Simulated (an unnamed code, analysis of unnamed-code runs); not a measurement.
# Preparing BN (P6_3/mmc) as a host crystal

Aim: the runs on the perfect crystal BN (P6_3/mmc) that a defect calculation needs first.

Main program and level: unnamed code; plane-wave PAW DFT, PBEsol; single point of the host's primitive cell on a dense mesh, in the first sound run; inputs show where later runs differ.

## 1. Set-up

The structure is hexagonal, space group P6_3/mmc (No. 194). The conventional cell has a = 2.504 Å, b = 2.504 Å, c = 6.661 Å, α = 90.00°, β = 90.00°, γ = 120.00°. Nearest to B lie 3 N at 1.45 Å. Nearest to N lie 3 B at 1.45 Å. Farther neighbours and most contacts between anions are not listed.

## 2. Primitive cell on a dense mesh

A dense mesh gives the host's converged energy, against which the supercell's sampling is tested.

dense/input.yaml reads:

```yaml
crystal:
  lattice:
    - [2.504, 0.0, 0.0]
    - [-1.252, 2.168528, 0.0]
    - [0.0, 0.0, 6.661]
  atoms:
    - { symbol: B, position: [0.3333333333, 0.6666666667, 0.25] }
    - { symbol: B, position: [0.6666666667, 0.3333333333, 0.75] }
    - { symbol: "N", position: [0.6666666667, 0.3333333333, 0.25] }
    - { symbol: "N", position: [0.3333333333, 0.6666666667, 0.75] }
basis:
  ecutwfc: 420
  xc_grid: 2
hamiltonian:
  xc: pbesol
kpoints:
  mp_grid: { grid: [13, 13, 4] }
scf:
  occupations: { method: fermi_dirac, width: 0.01 }
  max_iter: 80
```

Command:

```console
$ dft run input.yaml --threads 4 --pin off --max-ram 14131MiB --backend cpu --events-out ev --progress --plain --runs-dir out
```

Numbers of over 12 decimals in the logs are rounded to 6 here.

What it wrote:

```text
Engine: dft, aarch64-unknown-linux-gnu
Pseudopotentials: kind: paw
Pseudopotential: B, paw, valence charge 3, recommended cutoff 420 eV (normal), B.paw
Pseudopotential: N, paw, valence charge 5, recommended cutoff 420 eV (normal), N.paw
Functional definition: PBEsol
  exchange = pbesol_x
  correlation = pbesol_c
Crystal: 4 atoms, lattice volume = 36.169 Å³
Basis set: ecut = 420 eV, 713 PW (Γ), exchange–correlation on 36×36×90 points (8 copies of the dense FFT grid, shifted against one another)
Bands: 12, of which v1, the nominal top of the filled ones, is band 8 counted from 1 (7 counted from 0)
Symmetry: 24 space group operations
Space group: P63/mmc (ITA 194), of the structure as read, at distance tolerance 3.3e-5 Å
k-points: 63 of 676
Non-local potential: B, projectors of the file, l = 0: 2, l = 1: 2, l = 2: 1
Non-local potential: N, projectors of the file, l = 0: 2, l = 1: 2, l = 2: 1
PAW form: soft (Blöchl's): semilocal exchange-correlation on the pseudo side does not see the compensation charge
PAW frozen core: B, regenerated for the run's functional, and the local potential with it (the file was generated under x = pbe(κ = 0.804, μ = 0.219515), c = pbe(β = 0.066725))
PAW frozen core: N, regenerated for the run's functional, and the local potential with it (the file was generated under x = pbe(κ = 0.804, μ = 0.219515), c = pbe(β = 0.066725))
PAW one-centre angular grid: B, 110 points (default); XC on 64 Gauss nodes
PAW one-centre angular grid: N, 110 points (default); XC on 64 Gauss nodes
Initial density: superposition of atomic densities (neutral atoms: chi_scale 0, normalization atom), corrected by the library's trained network
Initial wavefunctions: pseudopotential atomic-orbital guess
Functional: x = pbesol(κ = 0.804, μ = 0.123457), c = pbesol(β = 0.046)
SCF iter   1: F=—  HF=-1067.560616 eV  |F-HF|=—  |Δ(HF+E_count)|=         —  Δρ=8.62e-3  dr2=2.42e-2  ethr=1.77e-3  ⟨swp⟩=6.3  Hψ=4715  notcnv=0
preconditioner: auto → none  [insulator: Δε(μ)=4.100 eV  Ē_g=15.669 eV  σ=0.010 eV  W_gap=1.00  n_scr=4 (ndim 8)  ℏωp=24.7 eV  f_vac=0.023  D(μ)=0.00/eV (n_scr^D=0)  ε∞_Penn≈3.5]
SCF iter   2: F=—  HF=-1067.554773 eV  |F-HF|=—  |Δ(HF+E_count)|=   5.84e-3  Δρ=3.05e-3  dr2=2.34e-3  ethr=1.51e-4  ⟨swp⟩=2.7  Hψ=1952  notcnv=0
SCF iter   3: F=—  HF=-1067.554222 eV  |F-HF|=—  |Δ(HF+E_count)|=   5.50e-4  Δρ=8.42e-4  dr2=1.62e-4  ethr=1.46e-5  ⟨swp⟩=2.1  Hψ=1415  notcnv=0
SCF iter   4: F=—  HF=-1067.554306 eV  |F-HF|=—  |Δ(HF+E_count)|=   8.37e-5  Δρ=1.34e-4  dr2=2.95e-6  ethr=1.01e-6  ⟨swp⟩=2.6  Hψ=1451  notcnv=0
SCF iter   5: F=—  HF=-1067.554310 eV  |F-HF|=—  |Δ(HF+E_count)|=   4.34e-6  Δρ=1.47e-5  dr2=3.55e-8  ethr=1.84e-8  ⟨swp⟩=2.3  Hψ=1156  notcnv=0
SCF iter   6: F=-1067.554310 eV  HF=-1067.554310 eV  |F-HF|=1.00e-9  |Δ(HF+E_count)|=   6.30e-8  Δρ=1.12e-6  dr2=2.59e-10  ethr=2.22e-10  ⟨swp⟩=1.0  Hψ=2228  notcnv=0
SCF 1 converged in 6 iterations: F = -1067.554310 eV  dr2 = 2.59e-10
  greatest PAW one-centre occupation: 0.795 electrons in one spin orbital (limit 2), on the N atom at site 3 (counted from 0), in its partial waves of l = 0
SCF converged after 6 iterations
Free energy (F): -1067.554310 eV
Harris-Foulkes:  -1067.554310 eV  (|F-HF|=1.00e-9)
Internal energy: -1067.554310 eV  (E = F + TS)
E sigma→0 (E₀):  -1067.554310 eV
Fermi energy:    6.771697 eV
--- Per-component energies (eV) ---
  E_band       = -39.716879
  E_kinetic    = 365.568509
  E_local      = -694.039248  (includes V_loc(G=0)·N_el)
  E_nonlocal   = 116.003947
  E_hartree    = 223.032725
  E_xc         = -182.452453
  E_vxc        = -227.363715  (∫ρ·V_xc dr)
  E_paw        = -397.860247  (= ΣΔE_a)
  E_vpaw       = -45.952197  (= ΣTr[D̂ρ^β])
  E_aug_tail   = 0.000197  (compensation charges beyond the density's cutoff)
  E_ewald      = -497.893361
  E_core_change = 0.085620  (= ΣΔE_core)
  E_smearing   = -0.000000  (= −TS)
  E_closure    = 0.000000  (closes the sum)
  Σ components = -1067.554310   (vs F -1067.554310, Δ=0.00e0)
```

The job ended after 0.49 s (4 threads of Arm Neoverse V1, shared host; peak memory 0.29 GiB).

Reading the cycles: dr2 is the Hartree energy of the density residual (eV), the measure of convergence; HF is the Harris–Foulkes estimate of the energy, which meets the free energy F at convergence.

## 3. Self-consistent run

This step: plane-wave PAW DFT, PBEsol; single point of the defect-free supercell, a test of its k-points (unnamed code).

System of this step: BN (P6_3/mmc). The cell holds 128 atoms: 64 B and 64 N. Cell: a = 10.016 Å, b = 10.016 Å, c = 13.322 Å, α = 90.0°, β = 90.0°, γ = 120.0°.

pristine.sampling/input.yaml reads:

```yaml
crystal:
  lattice:
    - [10.016, 0.0, 0.0]
    - [-5.008, 8.674112, 0.0]
    - [0.0, 0.0, 13.322]
  atoms:
    - { symbol: B, position: [0.0833333333, 0.1666666667, 0.125] }
    - { symbol: B, position: [0.1666666667, 0.0833333333, 0.375] }
    - { symbol: "N", position: [0.1666666667, 0.0833333333, 0.125] }
    - { symbol: "N", position: [0.0833333333, 0.1666666667, 0.375] }
    - { symbol: B, position: [0.0833333333, 0.1666666667, 0.625] }
    - { symbol: B, position: [0.1666666667, 0.0833333333, 0.875] }
    - { symbol: "N", position: [0.1666666667, 0.0833333333, 0.625] }
    - { symbol: "N", position: [0.0833333333, 0.1666666667, 0.875] }
    - { symbol: B, position: [0.0833333333, 0.4166666667, 0.125] }
    - { symbol: B, position: [0.1666666667, 0.3333333333, 0.375] }
    - { symbol: "N", position: [0.1666666667, 0.3333333333, 0.125] }
    - { symbol: "N", position: [0.0833333333, 0.4166666667, 0.375] }
    - { symbol: B, position: [0.0833333333, 0.4166666667, 0.625] }
    - { symbol: B, position: [0.1666666667, 0.3333333333, 0.875] }
    - { symbol: "N", position: [0.1666666667, 0.3333333333, 0.625] }
    - { symbol: "N", position: [0.0833333333, 0.4166666667, 0.875] }
    - { symbol: B, position: [0.0833333333, 0.6666666667, 0.125] }
    - { symbol: B, position: [0.1666666667, 0.5833333333, 0.375] }
    - { symbol: "N", position: [0.1666666667, 0.5833333333, 0.125] }
    - { symbol: "N", position: [0.0833333333, 0.6666666667, 0.375] }
    - { symbol: B, position: [0.0833333333, 0.6666666667, 0.625] }
    - { symbol: B, position: [0.1666666667, 0.5833333333, 0.875] }
    - { symbol: "N", position: [0.1666666667, 0.5833333333, 0.625] }
    - { symbol: "N", position: [0.0833333333, 0.6666666667, 0.875] }
    - { symbol: B, position: [0.0833333333, 0.9166666667, 0.125] }
    - { symbol: B, position: [0.1666666667, 0.8333333333, 0.375] }
    - { symbol: "N", position: [0.1666666667, 0.8333333333, 0.125] }
    - { symbol: "N", position: [0.0833333333, 0.9166666667, 0.375] }
    - { symbol: B, position: [0.0833333333, 0.9166666667, 0.625] }
    - { symbol: B, position: [0.1666666667, 0.8333333333, 0.875] }
    - { symbol: "N", position: [0.1666666667, 0.8333333333, 0.625] }
    - { symbol: "N", position: [0.0833333333, 0.9166666667, 0.875] }
    - { symbol: B, position: [0.3333333333, 0.1666666667, 0.125] }
    - { symbol: B, position: [0.4166666667, 0.0833333333, 0.375] }
    - { symbol: "N", position: [0.4166666667, 0.0833333333, 0.125] }
    - { symbol: "N", position: [0.3333333333, 0.1666666667, 0.375] }
    - { symbol: B, position: [0.3333333333, 0.1666666667, 0.625] }
    - { symbol: B, position: [0.4166666667, 0.0833333333, 0.875] }
    - { symbol: "N", position: [0.4166666667, 0.0833333333, 0.625] }
    - { symbol: "N", position: [0.3333333333, 0.1666666667, 0.875] }
    - { symbol: B, position: [0.3333333333, 0.4166666667, 0.125] }
    - { symbol: B, position: [0.4166666667, 0.3333333333, 0.375] }
    - { symbol: "N", position: [0.4166666667, 0.3333333333, 0.125] }
    - { symbol: "N", position: [0.3333333333, 0.4166666667, 0.375] }
    - { symbol: B, position: [0.3333333333, 0.4166666667, 0.625] }
    - { symbol: B, position: [0.4166666667, 0.3333333333, 0.875] }
    - { symbol: "N", position: [0.4166666667, 0.3333333333, 0.625] }
    - { symbol: "N", position: [0.3333333333, 0.4166666667, 0.875] }
    - { symbol: B, position: [0.3333333333, 0.6666666667, 0.125] }
    - { symbol: B, position: [0.4166666667, 0.5833333333, 0.375] }
    - { symbol: "N", position: [0.4166666667, 0.5833333333, 0.125] }
    - { symbol: "N", position: [0.3333333333, 0.6666666667, 0.375] }
    - { symbol: B, position: [0.3333333333, 0.6666666667, 0.625] }
    - { symbol: B, position: [0.4166666667, 0.5833333333, 0.875] }
    - { symbol: "N", position: [0.4166666667, 0.5833333333, 0.625] }
    - { symbol: "N", position: [0.3333333333, 0.6666666667, 0.875] }
    - { symbol: B, position: [0.3333333333, 0.9166666667, 0.125] }
    - { symbol: B, position: [0.4166666667, 0.8333333333, 0.375] }
    - { symbol: "N", position: [0.4166666667, 0.8333333333, 0.125] }
    - { symbol: "N", position: [0.3333333333, 0.9166666667, 0.375] }
    - { symbol: B, position: [0.3333333333, 0.9166666667, 0.625] }
    - { symbol: B, position: [0.4166666667, 0.8333333333, 0.875] }
    - { symbol: "N", position: [0.4166666667, 0.8333333333, 0.625] }
    - { symbol: "N", position: [0.3333333333, 0.9166666667, 0.875] }
    - { symbol: B, position: [0.5833333333, 0.1666666667, 0.125] }
    - { symbol: B, position: [0.6666666667, 0.0833333333, 0.375] }
    - { symbol: "N", position: [0.6666666667, 0.0833333333, 0.125] }
    - { symbol: "N", position: [0.5833333333, 0.1666666667, 0.375] }
    - { symbol: B, position: [0.5833333333, 0.1666666667, 0.625] }
    - { symbol: B, position: [0.6666666667, 0.0833333333, 0.875] }
    - { symbol: "N", position: [0.6666666667, 0.0833333333, 0.625] }
    - { symbol: "N", position: [0.5833333333, 0.1666666667, 0.875] }
    - { symbol: B, position: [0.5833333333, 0.4166666667, 0.125] }
    - { symbol: B, position: [0.6666666667, 0.3333333333, 0.375] }
    - { symbol: "N", position: [0.6666666667, 0.3333333333, 0.125] }
    - { symbol: "N", position: [0.5833333333, 0.4166666667, 0.375] }
    - { symbol: B, position: [0.5833333333, 0.4166666667, 0.625] }
    - { symbol: B, position: [0.6666666667, 0.3333333333, 0.875] }
    - { symbol: "N", position: [0.6666666667, 0.3333333333, 0.625] }
    - { symbol: "N", position: [0.5833333333, 0.4166666667, 0.875] }
    - { symbol: B, position: [0.5833333333, 0.6666666667, 0.125] }
    - { symbol: B, position: [0.6666666667, 0.5833333333, 0.375] }
    - { symbol: "N", position: [0.6666666667, 0.5833333333, 0.125] }
    - { symbol: "N", position: [0.5833333333, 0.6666666667, 0.375] }
    - { symbol: B, position: [0.5833333333, 0.6666666667, 0.625] }
    - { symbol: B, position: [0.6666666667, 0.5833333333, 0.875] }
    - { symbol: "N", position: [0.6666666667, 0.5833333333, 0.625] }
    - { symbol: "N", position: [0.5833333333, 0.6666666667, 0.875] }
    - { symbol: B, position: [0.5833333333, 0.9166666667, 0.125] }
    - { symbol: B, position: [0.6666666667, 0.8333333333, 0.375] }
    - { symbol: "N", position: [0.6666666667, 0.8333333333, 0.125] }
    - { symbol: "N", position: [0.5833333333, 0.9166666667, 0.375] }
    - { symbol: B, position: [0.5833333333, 0.9166666667, 0.625] }
    - { symbol: B, position: [0.6666666667, 0.8333333333, 0.875] }
    - { symbol: "N", position: [0.6666666667, 0.8333333333, 0.625] }
    - { symbol: "N", position: [0.5833333333, 0.9166666667, 0.875] }
    - { symbol: B, position: [0.8333333333, 0.1666666667, 0.125] }
    - { symbol: B, position: [0.9166666667, 0.0833333333, 0.375] }
    - { symbol: "N", position: [0.9166666667, 0.0833333333, 0.125] }
    - { symbol: "N", position: [0.8333333333, 0.1666666667, 0.375] }
    - { symbol: B, position: [0.8333333333, 0.1666666667, 0.625] }
    - { symbol: B, position: [0.9166666667, 0.0833333333, 0.875] }
    - { symbol: "N", position: [0.9166666667, 0.0833333333, 0.625] }
    - { symbol: "N", position: [0.8333333333, 0.1666666667, 0.875] }
    - { symbol: B, position: [0.8333333333, 0.4166666667, 0.125] }
    - { symbol: B, position: [0.9166666667, 0.3333333333, 0.375] }
    - { symbol: "N", position: [0.9166666667, 0.3333333333, 0.125] }
    - { symbol: "N", position: [0.8333333333, 0.4166666667, 0.375] }
    - { symbol: B, position: [0.8333333333, 0.4166666667, 0.625] }
    - { symbol: B, position: [0.9166666667, 0.3333333333, 0.875] }
    - { symbol: "N", position: [0.9166666667, 0.3333333333, 0.625] }
    - { symbol: "N", position: [0.8333333333, 0.4166666667, 0.875] }
    - { symbol: B, position: [0.8333333333, 0.6666666667, 0.125] }
    - { symbol: B, position: [0.9166666667, 0.5833333333, 0.375] }
    - { symbol: "N", position: [0.9166666667, 0.5833333333, 0.125] }
    - { symbol: "N", position: [0.8333333333, 0.6666666667, 0.375] }
    - { symbol: B, position: [0.8333333333, 0.6666666667, 0.625] }
    - { symbol: B, position: [0.9166666667, 0.5833333333, 0.875] }
    - { symbol: "N", position: [0.9166666667, 0.5833333333, 0.625] }
    - { symbol: "N", position: [0.8333333333, 0.6666666667, 0.875] }
    - { symbol: B, position: [0.8333333333, 0.9166666667, 0.125] }
    - { symbol: B, position: [0.9166666667, 0.8333333333, 0.375] }
    - { symbol: "N", position: [0.9166666667, 0.8333333333, 0.125] }
    - { symbol: "N", position: [0.8333333333, 0.9166666667, 0.375] }
    - { symbol: B, position: [0.8333333333, 0.9166666667, 0.625] }
    - { symbol: B, position: [0.9166666667, 0.8333333333, 0.875] }
    - { symbol: "N", position: [0.9166666667, 0.8333333333, 0.625] }
    - { symbol: "N", position: [0.8333333333, 0.9166666667, 0.875] }
basis:
  ecutwfc: 420
  xc_grid: 2
hamiltonian:
  xc: pbesol
kpoints:
  mp_grid: { grid: [1, 1, 1] }
scf:
  occupations: { method: fermi_dirac, width: 0.01 }
  max_iter: 80
```

What it wrote:

```text
[...]
Crystal: 128 atoms, lattice volume = 1157.414 Å³
Basis set: ecut = 420 eV, 22641 PW (Γ), exchange–correlation on 144×144×180 points (8 copies of the dense FFT grid, shifted against one another)
Bands: 384, of which v1, the nominal top of the filled ones, is band 256 counted from 1 (255 counted from 0)
Symmetry: 768 space group operations
[...]
k-points: 1
[...]
SCF iter   1: F=—  HF=-34160.710358 eV  |F-HF|=—  |Δ(HF+E_count)|=         —  Δρ=8.72e-3  dr2=7.64e-1  ethr=1.77e-3  ⟨swp⟩=7.0  Hψ=1927  notcnv=0  defer=3
[...]
SCF iter   3: F=—  HF=-34160.521956 eV  |F-HF|=—  |Δ(HF+E_count)|=   1.03e-3  Δρ=9.52e-4  dr2=1.14e-2  ethr=7.57e-6  ⟨swp⟩=2.0  Hψ=274  notcnv=0  defer=32
automatic band count: iteration 3 solves 297 bands in place of 384: the levels show a gap, and the empty bands left out lie too high to hold charge; the band table lists the bands solved (type scf.n_extra_bands for more)
SCF iter   4: F=—  HF=-34160.523594 eV  |F-HF|=—  |Δ(HF+E_count)|=   1.64e-3  Δρ=1.74e-4  dr2=2.44e-4  ethr=2.22e-6  ⟨swp⟩=2.0  Hψ=530  notcnv=0  defer=32
[...]
SCF iter   6: F=-34160.523793 eV  HF=-34160.523793 eV  |F-HF|=1.51e-7  |Δ(HF+E_count)|=   3.24e-6  Δρ=3.68e-6  dr2=1.16e-7  ethr=1.95e-10  ⟨swp⟩=1.0  Hψ=822  notcnv=0
SCF 1 converged in 6 iterations: F = -34160.523793 eV  dr2 = 1.16e-7
[...]
SCF converged after 6 iterations
Free energy (F): -34160.523793 eV
[...]
Internal energy: -34160.523793 eV  (E = F + TS)
E sigma→0 (E₀):  -34160.523793 eV
Fermi energy:    6.501428 eV
[...]
```

Wall time 6.9 s (4 threads); peak memory 1.4 GiB; 26 s of CPU time.

Numbers from this step:

| Item | Value |
| --- | --- |
| energy over dense mesh | 0.009485 eV/atom |

(Part 1 of 4 ends here.)

[Logs are printed without paths, hosts, clocks, repeated set-up lines and the standing remarks that a program may print on its own settings, such as how far it seeks lower states.]

[Hosts, paths, dates, database ids (printed as entryN), source tags and the programs' standing remarks are cut or masked in the printed files.]

[Runs of the host that timed out are not shown.]

[For some hosts the program warned that the k-mesh of the response run may be too coarse for force constants and the static dielectric constant; such warnings are not always shown.]
